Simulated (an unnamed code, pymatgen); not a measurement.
# From a powder pattern to the unit cell

The list is the powder pattern of one crystalline phase, taken with neutrons of λ = 1.1545 Å. Its formula is Li3Cr. Its calculated density is 2.20 g/cm³.

Calculated pattern (pymatgen): kinematic powder neutron diffraction, constant wavelength, bound coherent scattering lengths of natural elements, Lorentz factor 1/(sin² θ cos θ), nuclear scattering alone, isotropic B of 0.83 Å² (Cr) and 1.56 Å² (Li). Listed are lines of intensity 0.5 or more between 2° and 50°.

| 2θ (°) | d (Å) | I |
| --- | --- | --- |
| 6.813 | 9.7145 | 100.0 |
| 13.651 | 4.8572 | 27.7 |
| 20.537 | 3.2382 | 17.9 |
| 27.500 | 2.4286 | 0.6 |
| 28.908 | 2.3127 | 12.2 |
| 29.734 | 2.2498 | 26.3 |
| 32.097 | 2.0881 | 2.0 |
| 34.334 | 1.9557 | 7.4 |
| 34.568 | 1.9429 | 1.9 |
| 35.724 | 1.8820 | 10.1 |
| 36.431 | 1.8467 | 7.3 |
| 39.712 | 1.6995 | 8.9 |
| 40.323 | 1.6748 | 10.9 |
| 41.774 | 1.6191 | 2.2 |
| 45.665 | 1.4876 | 15.9 |
| 48.570 | 1.4036 | 3.5 |
| 48.983 | 1.3924 | 1.9 |
| 49.158 | 1.3878 | 3.9 |

**Task.** Index the lines, give the cell and say what the absences tell of the space group.

The lines index on orthorhombic axes, where 1/d² = h²/a² + k²/b² + l²/c². Least squares over the listed lines gives 1/a² = 0.124256, 1/b² = 0.062713 and 1/c² = 0.010596 Å⁻².

```
2θ (°)  1/d² obs  hkl  1/d² calc
 6.813   0.01060  001    0.01060
13.651   0.04239  002    0.04239
20.537   0.09536  003    0.09537
27.500   0.16954  004    0.16954
28.908   0.18697  110    0.18697
29.734   0.19756  111    0.19757
32.097   0.22936  112    0.22935
34.334   0.26145  021    0.26145
34.568   0.26491  005    0.26491
35.724   0.28234  113    0.28234
36.431   0.29324  022    0.29324
39.712   0.34622  023    0.34622
40.323   0.35651  114    0.35651
41.774   0.38146  006    0.38147
45.665   0.45188  115    0.45188
48.570   0.50762  201    0.50762
48.983   0.51575  025    0.51576
49.158   0.51922  007    0.51922
```

Cell: a = 2.8369 Å, b = 3.9932 Å, c = 9.7145 Å; volume 110.0 Å³. The axes may be named in another order, which changes the symbols below.

All indices obey h+k=2n, so the lattice is C-centred (C). The space group sets no further condition on zones or rows. Absences alone leave C222, Cmm2, C2mm, Cm2m and Cmmm; intensities must choose among them.

Z = ρV/(1.6605 M) = 2.20 × 110.0/(1.6605 × 72.82) = 2.00, so Z = 2.

The pattern was computed from this structure, Li₃Cr, Cmmm (no. 65):

| site | atom | x | y | z |
| --- | --- | --- | --- | --- |
| 2a | Cr | 0 | 0 | 0 |
| 4l | Li | 1/2 | 0 | 0.2341 |
| 2d | Li | 0 | 0 | 1/2 |

A made-up structure: cell and coordinates come from a PBEsol relaxation of a made-up starting structure.

Run times and hardware (Li3Cr), all on 4 threads of Intel Xeon Platinum 8259CL at 2.50GHz (Skylake/Cascade Lake), shared host:

| program | run | level | atoms | k-mesh | cutoff | wall time |
| --- | --- | --- | --- | --- | --- | --- |
| pymatgen | neutron powder pattern | – | – | – | – | 1.5 s |
| unnamed code | cell relaxation | PBEsol, spin-polarised | 4 | 11×11×3 | 420 eV | 36 s |

[Logs are printed without paths, hosts, clocks, repeated set-up lines and the standing remarks that a program may print on its own settings, such as how far it seeks lower states.]

[A formula made up here can match a known compound.]
